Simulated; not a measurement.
# Li2O (111) on ZrC(111): work function and capacitance

Wanted: Δφ, ε and EOT of Li2O (111) on ZrC(111).

Calculated with an electronic-structure code; plane-wave DFT, PBEsol, built-in PAW, in the first sound run; inputs show where later runs differ.

## Step 1: The starting structure

The cell holds 7 atoms: 4 Zr and 3 C. Its edges and angles: a = 3.267 Å, b = 3.267 Å, c = 26.253 Å, α = 90.0°, β = 90.0°, γ = 120.0°. Vacuum lies along c.

## Step 2: The bare metal

The metal alone, strained to the film's lattice, gives the work function from which the change is counted. The dipole correction removes the false field that a one-sided slab makes across the periodic vacuum, so each face gets a flat vacuum level of its own.

Contents of input.yaml:

```yaml
crystal:
  lattice:
    - [3.26683333, 0.0, 0.0]
    - [-1.63341666, 2.82916065, 0.0]
    - [0.0, 0.0, 26.2532156102]
  atoms:
    - { symbol: Zr, position: [0.66666667, 0.33333333, 0.3428151482] }
    - { symbol: C, position: [0.0, 0.0, 0.3952100988] }
    - { symbol: Zr, position: [0.33333333, 0.66666667, 0.4476050494] }
    - { symbol: C, position: [0.66666667, 0.33333333, 0.5] }
    - { symbol: Zr, position: [0.0, 0.0, 0.5523949506] }
    - { symbol: C, position: [0.33333333, 0.66666667, 0.6047899012] }
    - { symbol: Zr, position: [0.66666667, 0.33333333, 0.6571848518] }
kpoints:
  mp_grid: { grid: [12, 12, 1] }
hamiltonian:
  xc: pbesol
scf:
  occupations: { method: fermi_dirac, width: 0.1 }
  convergence: { dr2_threshold: 1.0e-09 }
efield:
  axis: 3
  dipole_correction: true
  ramp_position: 0.97
  ramp_width: 0.06
relax:
  f_tol: 0.01
  max_steps: 90
  constraints: [{ sites: [0, 1, 2] }]
output:
  write_potential: true
  write_density: true
  volumetric_format: npy
```

Command:

```console
dft run input.yaml --threads 4 --pin off --max-ram 6144MiB --backend cpu --events-out ev --progress --plain --runs-dir out
```

Numbers of over 12 decimals in the logs are rounded to 6 here.

The program printed:

```text
Engine: dft, aarch64-unknown-linux-gnu
Pseudopotentials: kind: paw
Pseudopotential: Zr, paw, valence charge 12, recommended cutoff 420 eV (normal), Zr.paw
Pseudopotential: C, paw, valence charge 4, recommended cutoff 420 eV (normal), C.paw
Functional definition: PBEsol
  exchange = pbesol_x
  correlation = pbesol_c
Crystal: 7 atoms, lattice volume = 242.643 Å³
Basis set: ecut = 420 eV, 4803 PW (Γ), exchange–correlation on 48×48×360 points (8 copies of the dense FFT grid, shifted against one another)
Bands: 37, of which v1, the nominal top of the filled ones, is band 30 counted from 1 (29 counted from 0)
Symmetry: 6 space group operations
k-points: 19 of 144 (time reversal used)
Non-local potential: Zr, projectors of the file, l = 0: 3, l = 1: 2, l = 2: 2, l = 3: 2
Non-local potential: C, projectors of the file, l = 0: 2, l = 1: 2, l = 2: 1
PAW form: soft (Blöchl's): semilocal exchange-correlation on the pseudo side does not see the compensation charge
PAW frozen core: Zr, regenerated for the run's functional, and the local potential with it (the file was generated under x = pbe(κ = 0.804, μ = 0.219515), c = pbe(β = 0.066725))
PAW frozen core: C, regenerated for the run's functional, and the local potential with it (the file was generated under x = pbe(κ = 0.804, μ = 0.219515), c = pbe(β = 0.066725))
PAW one-centre angular grid: Zr, 590 points (default); XC on 64 Gauss nodes
PAW one-centre angular grid: C, 110 points (default); XC on 64 Gauss nodes
Initial density: superposition of atomic densities (neutral atoms: chi_scale 0, normalization atom), corrected by the library's trained network
Initial wavefunctions: pseudopotential atomic-orbital guess
Functional: x = pbesol(κ = 0.804, μ = 0.123457), c = pbesol(β = 0.046)
SCF iter   1: F=—  HF=-17258.028229 eV  |F-HF|=—  |Δ(HF+E_count)|=         —  Δρ=5.80e-3  dr2=7.64e-1  ethr=1.77e-3  p=0.000 e·Å  D=5.84e-14 V/Å  ΔV_dip=-0.00 eV  dr2_dipole=1.17e-6  V_vac-E_F(+/−)=4.73/4.73 eV  ⟨swp⟩=6.9  Hψ=3214  notcnv=0
efield: sawtooth ramp at fractional position 0.9700 (set: `efield.ramp_position`, or a place that a band, a saddle search or an elastic batch's reference lends), width 0.0600; the density the first Hamiltonian is built on has a dipole p = 0.000 e·Å; the dipole correction subtracts the counter field D = 5.84e-14 V/Å, which shifts the + side's vacuum level by -0.00 eV against the − side's; the planar-averaged density in the ramp window peaks in size at 1.7e-5 e/Å³
preconditioner: auto → LDOS  [metal: Δε(μ)=0.039 eV  Ē_g=5.859 eV  σ=0.100 eV  W_gap=0.10  n_scr=18 (ndim 8)  ℏωp=12.6 eV  f_vac=0.512  D(μ)=5.98/eV (n_scr^D=16)  β→1.0]
SCF iter   2: F=—  HF=-17257.977833 eV  |F-HF|=—  |Δ(HF+E_count)|=   5.04e-2  Δρ=2.98e-3  dr2=2.93e-2  ethr=1.27e-3  p=-0.000 e·Å  D=-6.34e-5 V/Å  ΔV_dip=0.00 eV  dr2_dipole=1.93e-6  V_vac-E_F(+/−)=4.44/4.44 eV  ⟨swp⟩=2.6  Hψ=1031  notcnv=0
SCF iter   3: F=—  HF=-17257.977003 eV  |F-HF|=—  |Δ(HF+E_count)|=   8.29e-4  Δρ=9.84e-4  dr2=3.99e-3  ethr=4.88e-5  p=-0.000 e·Å  D=-1.75e-5 V/Å  ΔV_dip=0.00 eV  dr2_dipole=1.85e-7  V_vac-E_F(+/−)=4.44/4.44 eV  ⟨swp⟩=2.0  Hψ=1140  notcnv=0
SCF iter   4: F=—  HF=-17257.976686 eV  |F-HF|=—  |Δ(HF+E_count)|=   3.18e-4  Δρ=3.06e-4  dr2=3.71e-4  ethr=6.65e-6  p=-0.000 e·Å  D=-8.51e-6 V/Å  ΔV_dip=0.00 eV  dr2_dipole=4.37e-9  V_vac-E_F(+/−)=4.42/4.42 eV  ⟨swp⟩=2.1  Hψ=1048  notcnv=0
SCF iter   5: F=—  HF=-17257.976733 eV  |F-HF|=—  |Δ(HF+E_count)|=   4.72e-5  Δρ=1.15e-4  dr2=5.16e-5  ethr=6.18e-7  p=-0.000 e·Å  D=-3.97e-6 V/Å  ΔV_dip=0.00 eV  dr2_dipole=9.80e-10  V_vac-E_F(+/−)=4.41/4.41 eV  ⟨swp⟩=2.2  Hψ=1126  notcnv=0
SCF iter   6: F=—  HF=-17257.976752 eV  |F-HF|=—  |Δ(HF+E_count)|=   1.92e-5  Δρ=3.71e-5  dr2=4.35e-6  ethr=8.61e-8  p=-0.000 e·Å  D=-1.09e-6 V/Å  ΔV_dip=0.00 eV  dr2_dipole=1.41e-9  V_vac-E_F(+/−)=4.41/4.41 eV  ⟨swp⟩=2.2  Hψ=1150  notcnv=0
SCF iter   7: F=—  HF=-17257.976602 eV  |F-HF|=—  |Δ(HF+E_count)|=   1.50e-4  Δρ=8.02e-6  dr2=3.02e-7  ethr=7.26e-9  p=-0.000 e·Å  D=-4.30e-7 V/Å  ΔV_dip=0.00 eV  dr2_dipole=7.45e-11  V_vac-E_F(+/−)=4.40/4.40 eV  ⟨swp⟩=2.6  Hψ=1293  notcnv=0
SCF iter   8: F=—  HF=-17257.976602 eV  |F-HF|=—  |Δ(HF+E_count)|=   1.89e-7  Δρ=2.76e-6  dr2=4.18e-8  ethr=5.03e-10  p=-0.000 e·Å  D=-2.18e-7 V/Å  ΔV_dip=0.00 eV  dr2_dipole=2.45e-13  V_vac-E_F(+/−)=4.40/4.40 eV  ⟨swp⟩=2.7  Hψ=1349  notcnv=0
SCF iter   9: F=—  HF=-17257.976602 eV  |F-HF|=—  |Δ(HF+E_count)|=   4.89e-8  Δρ=9.37e-7  dr2=4.23e-9  ethr=6.96e-11  p=-0.000 e·Å  D=-6.53e-8 V/Å  ΔV_dip=0.00 eV  dr2_dipole=9.46e-13  V_vac-E_F(+/−)=4.40/4.40 eV  ⟨swp⟩=2.9  Hψ=1240  notcnv=0
SCF iter  10: F=-17257.976602 eV  HF=-17257.976602 eV  |F-HF|=1.64e-10  |Δ(HF+E_count)|=   2.91e-9  Δρ=3.56e-7  dr2=6.45e-10  ethr=1.67e-12  p=-0.000 e·Å  D=-2.08e-8 V/Å  ΔV_dip=0.00 eV  dr2_dipole=2.09e-14  V_vac-E_F(+/−)=4.40/4.40 eV  ⟨swp⟩=8.7  Hψ=4521  notcnv=0
SCF 1 converged in 10 iterations: F = -17257.976602 eV  dr2 = 6.45e-10
  greatest PAW one-centre occupation: 0.997 electrons in one spin orbital (limit 2), on the Zr atom at site 6 (counted from 0), in its partial waves of l = 0
relax step   1: F+E_penalty+E_count = -17257.97660218 eV  Δ(F+E_penalty+E_count) = +0.000e0 eV  max|allowed force component| = 2.026e0 eV/Å  Δτ_max = 0.0000 Å  (10 SCF iters, accepted)
Initial density: handed on by an earlier stage of this run
Initial wavefunctions: those handed on with the density
iter 1 solved again at ethr=1.03e-3 eV; its pass at ethr=3.10e-3 eV (dr2=6.20e-1 eV) is discarded
SCF iter   1: F=—  HF=-17258.282097 eV  |F-HF|=—  |Δ(HF+E_count)|=         —  Δρ=8.60e-3  dr2=4.14e-1  ethr=1.03e-3  p=0.000 e·Å  D=1.07e-8 V/Å  ΔV_dip=-0.00 eV  dr2_dipole=7.31e-2  V_vac-E_F(+/−)=4.39/4.39 eV  ⟨swp⟩=1.2  Hψ=2642  notcnv=0
efield: sawtooth ramp at fractional position 0.9700 (set: `efield.ramp_position`, or a place that a band, a saddle search or an elastic batch's reference lends), width 0.0600; the density the first Hamiltonian is built on has a dipole p = 0.000 e·Å; the dipole correction subtracts the counter field D = 1.07e-8 V/Å, which shifts the + side's vacuum level by -0.00 eV against the − side's; the planar-averaged density in the ramp window peaks in size at 7.2e-7 e/Å³
preconditioner: auto → LDOS  [metal: Δε(μ)=0.009 eV  Ē_g=5.993 eV  σ=0.100 eV  W_gap=0.02  n_scr=18 (ndim 8)  ℏωp=12.6 eV  f_vac=0.524  D(μ)=5.60/eV (n_scr^D=16)  β→1.0]
[...]
SCF iter   9: F=—  HF=-17258.256495 eV  |F-HF|=—  |Δ(HF+E_count)|=   7.43e-8  Δρ=2.45e-6  dr2=4.16e-8  ethr=3.44e-10  p=-0.005 e·Å  D=-3.63e-3 V/Å  ΔV_dip=0.10 eV  dr2_dipole=9.98e-9  V_vac-E_F(+/−)=4.50/4.40 eV  ⟨swp⟩=2.3  Hψ=1059  notcnv=0
SCF iter  10: F=—  HF=-17258.256495 eV  |F-HF|=—  |Δ(HF+E_count)|=   3.05e-8  Δρ=1.17e-6  dr2=4.56e-9  ethr=6.93e-11  p=-0.005 e·Å  D=-3.64e-3 V/Å  ΔV_dip=0.10 eV  dr2_dipole=6.01e-10  V_vac-E_F(+/−)=4.50/4.40 eV  ⟨swp⟩=2.0  Hψ=980  notcnv=0
SCF iter  11: F=-17258.256495 eV  HF=-17258.256495 eV  |F-HF|=1.42e-9  |Δ(HF+E_count)|=   1.65e-8  Δρ=4.14e-7  dr2=5.53e-10  ethr=1.67e-12  p=-0.005 e·Å  D=-3.64e-3 V/Å  ΔV_dip=0.10 eV  dr2_dipole=2.74e-11  V_vac-E_F(+/−)=4.50/4.40 eV  ⟨swp⟩=9.2  Hψ=4640  notcnv=0
SCF 3 converged in 11 iterations: F = -17258.256495 eV  dr2 = 5.53e-10
relax step   3: F+E_penalty+E_count = -17258.25649470 eV  Δ(F+E_penalty+E_count) = -3.135e-2 eV  max|allowed force component| = 8.664e-1 eV/Å  Δτ_max = 0.1343 Å  (11 SCF iters, accepted)
[...]
relax step   4: F+E_penalty+E_count = -17258.27768481 eV  Δ(F+E_penalty+E_count) = -2.119e-2 eV  max|allowed force component| = 6.382e-2 eV/Å  Δτ_max = 0.0425 Å  (10 SCF iters, accepted)
[...]
relax step   5: F+E_penalty+E_count = -17258.27792471 eV  Δ(F+E_penalty+E_count) = -2.399e-4 eV  max|allowed force component| = 2.180e-2 eV/Å  Δτ_max = 0.0099 Å  (9 SCF iters, accepted)
SCF iter   1: F=—  HF=-17258.278120 eV  |F-HF|=—  |Δ(HF+E_count)|=         —  Δρ=1.11e-4  dr2=2.43e-4  ethr=3.96e-6  p=-0.005 e·Å  D=-3.46e-3 V/Å  ΔV_dip=0.09 eV  dr2_dipole=7.18e-5  V_vac-E_F(+/−)=4.49/4.40 eV  ⟨swp⟩=1.1  Hψ=1009  notcnv=0
efield: sawtooth ramp at fractional position 0.9700 (set: `efield.ramp_position`, or a place that a band, a saddle search or an elastic batch's reference lends), width 0.0600; the density the first Hamiltonian is built on has a dipole p = -0.005 e·Å; the dipole correction subtracts the counter field D = -3.46e-3 V/Å, which shifts the + side's vacuum level by +0.09 eV against the − side's; the planar-averaged density in the ramp window peaks in size at 6.4e-7 e/Å³
preconditioner: auto → LDOS  [metal: Δε(μ)=0.056 eV  Ē_g=5.970 eV  σ=0.100 eV  W_gap=0.14  n_scr=18 (ndim 8)  ℏωp=12.6 eV  f_vac=0.521  D(μ)=5.23/eV (n_scr^D=16)  β→1.0]
SCF iter   2: F=—  HF=-17258.278102 eV  |F-HF|=—  |Δ(HF+E_count)|=   1.74e-5  Δρ=7.59e-5  dr2=5.14e-5  ethr=4.05e-7  p=-0.005 e·Å  D=-3.48e-3 V/Å  ΔV_dip=0.09 eV  dr2_dipole=5.60e-9  V_vac-E_F(+/−)=4.50/4.40 eV  ⟨swp⟩=2.0  Hψ=1026  notcnv=0
SCF iter   3: F=—  HF=-17258.278102 eV  |F-HF|=—  |Δ(HF+E_count)|=   2.46e-7  Δρ=1.62e-5  dr2=2.59e-6  ethr=8.57e-8  p=-0.005 e·Å  D=-3.47e-3 V/Å  ΔV_dip=0.09 eV  dr2_dipole=2.38e-8  V_vac-E_F(+/−)=4.50/4.40 eV  ⟨swp⟩=2.0  Hψ=980  notcnv=0
SCF iter   4: F=—  HF=-17258.277953 eV  |F-HF|=—  |Δ(HF+E_count)|=   1.49e-4  Δρ=3.38e-6  dr2=6.48e-8  ethr=4.31e-9  p=-0.005 e·Å  D=-3.48e-3 V/Å  ΔV_dip=0.09 eV  dr2_dipole=4.61e-10  V_vac-E_F(+/−)=4.50/4.40 eV  ⟨swp⟩=3.1  Hψ=1105  notcnv=0
SCF iter   5: F=—  HF=-17258.277953 eV  |F-HF|=—  |Δ(HF+E_count)|=   3.09e-8  Δρ=1.46e-6  dr2=9.12e-9  ethr=1.08e-10  p=-0.005 e·Å  D=-3.48e-3 V/Å  ΔV_dip=0.09 eV  dr2_dipole=4.82e-13  V_vac-E_F(+/−)=4.50/4.40 eV  ⟨swp⟩=3.1  Hψ=1295  notcnv=0
SCF iter   6: F=—  HF=-17258.277953 eV  |F-HF|=—  |Δ(HF+E_count)|=   2.48e-8  Δρ=4.94e-7  dr2=1.31e-9  ethr=1.52e-11  p=-0.005 e·Å  D=-3.49e-3 V/Å  ΔV_dip=0.09 eV  dr2_dipole=2.33e-11  V_vac-E_F(+/−)=4.50/4.40 eV  ⟨swp⟩=2.1  Hψ=950  notcnv=0
SCF iter   7: F=-17258.277953 eV  HF=-17258.277953 eV  |F-HF|=3.02e-10  |Δ(HF+E_count)|=   2.94e-9  Δρ=1.42e-7  dr2=1.11e-10  ethr=1.67e-12  p=-0.005 e·Å  D=-3.49e-3 V/Å  ΔV_dip=0.09 eV  dr2_dipole=6.22e-14  V_vac-E_F(+/−)=4.50/4.40 eV  ⟨swp⟩=8.4  Hψ=4291  notcnv=0
SCF 6 converged in 7 iterations: F = -17258.277953 eV  dr2 = 1.11e-10
relax step   6: F+E_penalty+E_count = -17258.27795323 eV  Δ(F+E_penalty+E_count) = -2.852e-5 eV  max|allowed force component| = 5.568e-4 eV/Å  Δτ_max = 0.0016 Å  (7 SCF iters, accepted)
NSCF: frozen V_eff on 19 k-points
the band table was solved once a step of the walk had ended and its energy, with any forces and stress, was formed, with the checks that follow a solve (3142 applications of the Hamiltonian). They found nothing against the state; the energy, forces and stress were not computed again (output.eigenvalues in the input reference)
WARN: The output density's exchange-correlation potential varies sharply where the density is thin. Do not read a vacuum level from v_tot or v_xc, or from such a field of the output density. On a cell that repeats whose density bears no net charge and no dipole along the vacuum's axis use v_es (v_loc + v_h of the components); under efield.dipole_correction with no amplitude use v_es + v_field, which holds any externa [...]
SCF converged after 7 iterations
Free energy (F): -17258.277953 eV
Harris-Foulkes:  -17258.277953 eV  (|F-HF|=3.02e-10)
Internal energy: -17258.104744 eV  (E = F + TS)
E sigma→0 (E₀):  -17258.191348 eV
Entropy (-TS):   -0.173210 eV (-24.744 meV/atom)
Fermi energy:    3.698342 eV
Dipole field:    D = -0.003491 V/Å  (p = -0.004682 e·Å, saw-weighted, corrected)
Work function:   Φ+ = 4.4955 eV   Φ− = 4.4038 eV
Levels:          The Fermi level and band energies are counted from a zero that moves with the ramp; work functions are not
--- Per-component energies (eV) ---
  E_band       = -915.755523
  E_kinetic    = 1602.741110
  E_local      = -61565.899267  (includes V_loc(G=0)·N_el)
  E_nonlocal   = 402.414884
  E_hartree    = 29966.324731
  E_xc         = -789.004019
  E_vxc        = -944.722137  (∫ρ·V_xc dr)
  E_paw        = -11883.585177  (= ΣΔE_a)
  E_vpaw       = -342.925485  (= ΣTr[D̂ρ^β])
  E_aug_tail   = 0.000114  (compensation charges beyond the density's cutoff)
  E_efield     = 0.000008  (sawtooth field / dipole correction)
  E_vefield    = -0.015534  (∫n·V_field dr)
  E_ewald      = 25008.176689
  E_core_change = 0.726183  (= ΣΔE_core)
  E_smearing   = -0.173210  (= −TS)
  E_closure    = 0.000000  (closes the sum)
  Σ components = -17258.277953   (vs F -17258.277953, Δ=0.00e0)
--- Forces (eV/Å), atoms counted from 1 ---
  atom   1  Zr    -0.00000000     0.00000000     2.19797840
  atom   2  C     -0.00000000    -0.00000000    -1.76682474
  atom   3  Zr     0.00000000    -0.00000000    -0.43056319
  atom   4  C      0.00000000     0.00000000    -0.00028121
  atom   5  Zr    -0.00000000    -0.00000000    -0.00034084
  atom   6  C      0.00000000     0.00000000    -0.00053245
  atom   7  Zr     0.00000000     0.00000000     0.00055678
  max |Σ_I F_I| component: 7.24e-6 eV/Å
--- Band table (eV; the first three rows and the last of 19) ---
  k-point 0: bands = [... 26 lower, 2.6294, 2.6294, 3.0802, 3.2591, 4.0965, 4.6065, 4.6065, 5.4464, ... 3 higher]
  k-point 1: bands = [... 26 lower, 2.2120, 2.5748, 3.1397, 3.3003, 4.1008, 4.3632, 4.7428, 5.0496, ... 3 higher]
  k-point 2: bands = [... 26 lower, 1.7172, 2.4399, 3.0663, 3.3130, 3.5802, 4.4588, 4.6775, 5.1407, ... 3 higher]
  k-point 18: bands = [... 26 lower, 1.0670, 1.2684, 3.5930, 3.6718, 3.9542, 4.1576, 5.8747, 6.4728, ... 3 higher]
--- Relaxed structure (6 steps of the walk, 6 accepted, 0 SCFs on fresh bases) ---
  F+E_penalty+E_count = -17258.27795323 eV   max|allowed force component| = 5.568e-4 eV/Å
  atoms:
    - { symbol: Zr, position: [0.666667, 0.333333, 0.342815] }
    - { symbol: C, position: [5.2112509285377527e-17, 5.286776313154905e-17, 0.395210] }
    - { symbol: Zr, position: [0.333333, 0.666667, 0.447605] }
    - { symbol: C, position: [0.666667, 0.333333, 0.498947] }
    - { symbol: Zr, position: [5.211250928672238e-17, 5.28677631302042e-17, 0.547963] }
    - { symbol: C, position: [0.333333, 0.666667, 0.604916] }
    - { symbol: Zr, position: [0.666667, 0.333333, 0.647788] }
```

Run time: 26 s. Hardware: 4 threads of Arm Neoverse V1, shared host; peak memory 0.61 GiB; 100 s of CPU time.

Relaxation path:

```
step  energy less that of the first step (eV)  largest force component (eV/Å)
   1                                   0.0000                          2.0260
   2                                  -0.2485                          1.2619
   3                                  -0.2799                          0.8664
   4                                  -0.3011                          0.0638
   5                                  -0.3013                          0.0218
   6                                  -0.3014                          0.0006
```

Forces are held to the 6 operations that the run works with; a distortion that breaks them can't arise in this run.

The atoms that moved most (Å):

```
atom     dx     dy      dz  length
 Zr7  0.000  0.000  -0.247   0.247
 Zr5  0.000  0.000  -0.116   0.116
  C4  0.000  0.000  -0.028   0.028
```

This step gave:

```yaml
energy_at_zero_smearing: -17258.1913 eV
work_function_upper_face: 4.496 eV
work_function_lower_face: 4.404 eV
dipole_along_the_normal: -0.004682 e·Å
step_between_the_vacuum_levels: 0.09167 eV
```

Running mean over 2.751 and then 2.667 Å of the planar mean; the ramp of the sawtooth is left out. Table of electron's electrostatic potential energy less the Fermi level by z:

z (Å), electron's electrostatic potential energy less the Fermi level (eV) and a bar from the least value:
```
        4        4.4 ##############################
        5        4.3 ##############################
        6        3.5 ############################
        7        0.5 ######################
        8       -4.0 #############
        9       -8.0 #####
       10       -9.5 ##
       11       -9.8 #
       12      -10.0 #
       13      -10.1 
       14      -10.2 
       15      -10.3 
       16      -10.3 
       17       -8.5 ####
       18       -4.3 ############
       19        0.5 ######################
       20        3.6 ############################
       21        4.4 ##############################
       22        4.5 ##############################
       23        4.5 ##############################
```

The relaxation took 6 steps and lowered the energy by 0.30 eV; the largest force on the free atoms ends at 5.6e-4 eV/Å.

The work function of the upper face is 4.50 eV.

(Part 1 of 4 ends here.)

[Logs are printed without paths, hosts, clocks, repeated set-up lines and the standing remarks that a program may print on its own settings, such as how far it seeks lower states.]

[Hosts, paths, dates, database ids (printed as entryN), source tags and the programs' standing remarks are cut or masked in the printed files.]

[Maps of the electrostatic potential energy from the program leave out the sawtooth potential of an applied field or a dipole correction, so their vacuum need not be flat; planar profiles and work functions include it.]
